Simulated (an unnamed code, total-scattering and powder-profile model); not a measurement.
## Cell from a noisy scan: MgCo2Sb2

Simulated profile: kinematic lines, pseudo-Voigt shape with a Gaussian part from the instrument and a Lorentzian part 0.9λ/(D cos θ) + 4ε tan θ from the sample; no absorption or asymmetry.

Set-up: neutrons of λ = 2.41 Å; 5° to 80° in steps of 0.05°; instrument width H² = U tan²θ + V tan θ + W with U = 0.179, V = -0.0899, W = 0.194 deg²; strongest peak 3000 counts, Poisson noise, background 2 % of it at low angle. The phase is pure MgCo2Sb2. The structure is made up (other elements in a known structure type) and was relaxed with DFT (PBE) in that symmetry; it need not be stable. Peaks picked from the smoothed scan:

```csv
2θ (°),height,FWHM (°)
35.332,5.2,0.543
46.974,42.4,0.541
52.248,100.0,0.600
54.531,38.3,0.581
68.603,66.2,0.641
73.960,26.1,0.698
78.134,26.3,0.692
```

Picked widths are read at half the prominence, so those of peaks with close neighbours or at the end of the range are artefacts.

**Task.** Index the well-separated peaks and refine the cell.

On tetragonal axes (1/d² = (h² + k²)/a² + l²/c²) the peaks free of neighbours at other d are 35.332° = 101, 46.974° = 110, 52.248° = 103, 54.531° = 112, 68.603° = 200, 73.960° = 114. Least squares on the picked positions gives a = 4.2759 Å, c = 10.6924 Å, r.m.s. 0.0196° in 2θ. The other picked peaks are weak, overlap or lie at the end of the range, and are left out of the fit.

The simulation used a = 4.2758 Å, c = 10.6920 Å in I4/mmm, with crystallites of 100 nm and microstrain 0.001; 8 lines above 0.2 % of the strongest lie in the range and 7 maxima were picked. The fitted edges miss the true ones by up to 0.0004 Å.

All indices obey h+k+l=2n, so the lattice is body-centred (I). The space group sets no further condition on zones or rows. Absences alone leave I4, I-4, I4/m, I422, I4mm, I-4m2, I-42m and I4/mmm; intensities must choose among them. The listed lines don't settle it: they also obey conditions that the true group lacks (for one, 00l: l=4n), since the lines that break them are weak, overlapped or out of range. Groups such as I4_1 and I4_122, each with conditions of its own, can't be excluded from this list.

Run time: 81 s on 4 threads of Arm Neoverse V2, shared host (unnamed code, cell relaxation, PBE, spin-polarised, MgCo2Sb2, 5 atoms, k-mesh 9×9×9, cutoff 420 eV).

[Logs are printed without paths, hosts, clocks, repeated set-up lines and the standing remarks that a program may print on its own settings, such as how far it seeks lower states.]

[A formula made up here can match a known compound.]
